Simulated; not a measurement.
## I(V) of Au(110) + 1 layer Al(110) / 5.0 Å vacuum / Au(110)

Aim: the current through Au(110) + 1 layer Al(110) / 5.0 Å vacuum / Au(110) against voltage, with the density solved under bias.

Program: an electronic-structure code. Level of theory: plane-wave DFT, PBE, PAW files; density and current solved under bias between two reservoirs (Landauer), atoms on ideal sites. Results are calculated unless marked as measured.

The cell holds 35 atoms: 34 Au and 1 Al. Its edges and angles: a = 2.884 Å, b = 4.078 Å, c = 66.566 Å, α = 90.0°, β = 90.0°, γ = 90.0°. It derives from Au and Al. Regions: left lead, 18 atoms (17 Au and 1 Al); right lead, 17 atoms (17 Au). Vacuum lies along c.

* conductance at 0 V: 4.5e13 S/m²
* current density at -1 V: -4.28e13 A/m²
* current density at -0.5 V: -2.18e13 A/m²
* current density at 0.5 V: 2.19e13 A/m²
* current density at 1 V: 4.27e13 A/m²
* voltage drop at 1 V: 0.953 V

The junction passes 4.3e13 A/m² at 1 V and has a conductance of 4.5e13 S/m² at 0 V. With 0.068 G0 per surface cell the junction lies between tunnelling and contact. 95.3 % of the bias falls between the cuts in the two leads at 1 V, the rest at the reservoirs. From 0.5 to 1 V in size, I/V changes by a factor of 0.98 on the positive branch (near linear) and 0.98 on the negative one (near linear). At ±1 V the two directions differ by 0.12 % (3.8 % on the half mesh), too little to show a rectification. The leads' potential fails to repeat by up to 103 meV, more than the few hundredths of an eV wanted. On every other k-point the current differs by up to 8.7 % (at 0.5 V), a sign, though no proof, that the mesh serves. Spin-orbit coupling is left out, which matters for Au. Al(110) is stretched by 0.75 % in plane to fit Au(110).

Q: Write an input and a launch command for the first run that leads to these results.

One input that does so (others would too):

Input file input.yaml:

```yaml
crystal:
  lattice:
    - [2.8837582304, 0.0, 0.0]
    - [0.0, 4.07825, 0.0]
    - [0.0, 0.0, 66.5660713407]
  atoms:
    - { symbol: Au, position: [0.0, 0.0, 0.1051586771] }
    - { symbol: Au, position: [0.5, 0.5, 0.1268195485] }
    - { symbol: Au, position: [0.0, 0.0, 0.14848042] }
    - { symbol: Au, position: [0.5, 0.5, 0.1701412915] }
    - { symbol: Au, position: [0.0, 0.0, 0.1918021629] }
    - { symbol: Au, position: [0.5, 0.5, 0.2134630344] }
    - { symbol: Au, position: [0.0, 0.0, 0.2351239059] }
    - { symbol: Au, position: [0.5, 0.5, 0.2567847773] }
    - { symbol: Au, position: [0.0, 0.0, 0.2784456488] }
    - { symbol: Au, position: [0.5, 0.5, 0.3001065202] }
    - { symbol: Au, position: [0.0, 0.0, 0.3217673917] }
    - { symbol: Au, position: [0.5, 0.5, 0.3434282632] }
    - { symbol: Au, position: [0.0, 0.0, 0.3650891346] }
    - { symbol: Au, position: [0.5, 0.5, 0.3867500061] }
    - { symbol: Au, position: [0.0, 0.0, 0.4084108776] }
    - { symbol: Au, position: [0.5, 0.5, 0.430071749] }
    - { symbol: Au, position: [0.0, 0.0, 0.4517326205] }
    - { symbol: Al, position: [0.5, 0.5, 0.4731540387] }
    - { symbol: Au, position: [0.5, 0.5, 0.5482673795] }
    - { symbol: Au, position: [0.0, 0.0, 0.569928251] }
    - { symbol: Au, position: [0.5, 0.5, 0.5915891224] }
    - { symbol: Au, position: [0.0, 0.0, 0.6132499939] }
    - { symbol: Au, position: [0.5, 0.5, 0.6349108654] }
    - { symbol: Au, position: [0.0, 0.0, 0.6565717368] }
    - { symbol: Au, position: [0.5, 0.5, 0.6782326083] }
    - { symbol: Au, position: [0.0, 0.0, 0.6998934798] }
    - { symbol: Au, position: [0.5, 0.5, 0.7215543512] }
    - { symbol: Au, position: [0.0, 0.0, 0.7432152227] }
    - { symbol: Au, position: [0.5, 0.5, 0.7648760941] }
    - { symbol: Au, position: [0.0, 0.0, 0.7865369656] }
    - { symbol: Au, position: [0.5, 0.5, 0.8081978371] }
    - { symbol: Au, position: [0.0, 0.0, 0.8298587085] }
    - { symbol: Au, position: [0.5, 0.5, 0.85151958] }
    - { symbol: Au, position: [0.0, 0.0, 0.8731804515] }
    - { symbol: Au, position: [0.5, 0.5, 0.8948413229] }
kpoints:
  mp_grid: { grid: [7, 5, 1] }
hamiltonian:
  xc: pbe
scf:
  occupations: { method: fermi_dirac, width: 0.1 }
  max_iter: 80
output:
  current_voltage:
    leads: [[7, 9], [25, 27]]
    bias: [0.5, -0.5, 1.0, -1.0]
    kmesh: [14, 10]
    de: 0.036
    electrode_ends: [17, 18]
  write_potential: true
  write_density: true
  volumetric_format: npy
  elf: true
```

On the command line:

```
$ dft run input.yaml --threads 4 --pin off --max-ram 15360MiB --backend cpu --events-out ev --progress --plain --runs-dir out
```

Measured cost of a run of the study that this comes from (SCF and current under bias, PBE, AlAu34, 35 atoms, k-mesh 7×5×1, cutoff 420 eV): 43 min on 4 threads of Arm Neoverse V1, shared host.

[Logs are printed without paths, hosts, clocks, repeated set-up lines and the standing remarks that a program may print on its own settings, such as how far it seeks lower states.]

[Hosts, paths, dates, database ids (printed as entryN), source tags and the programs' standing remarks are cut or masked in the printed files.]
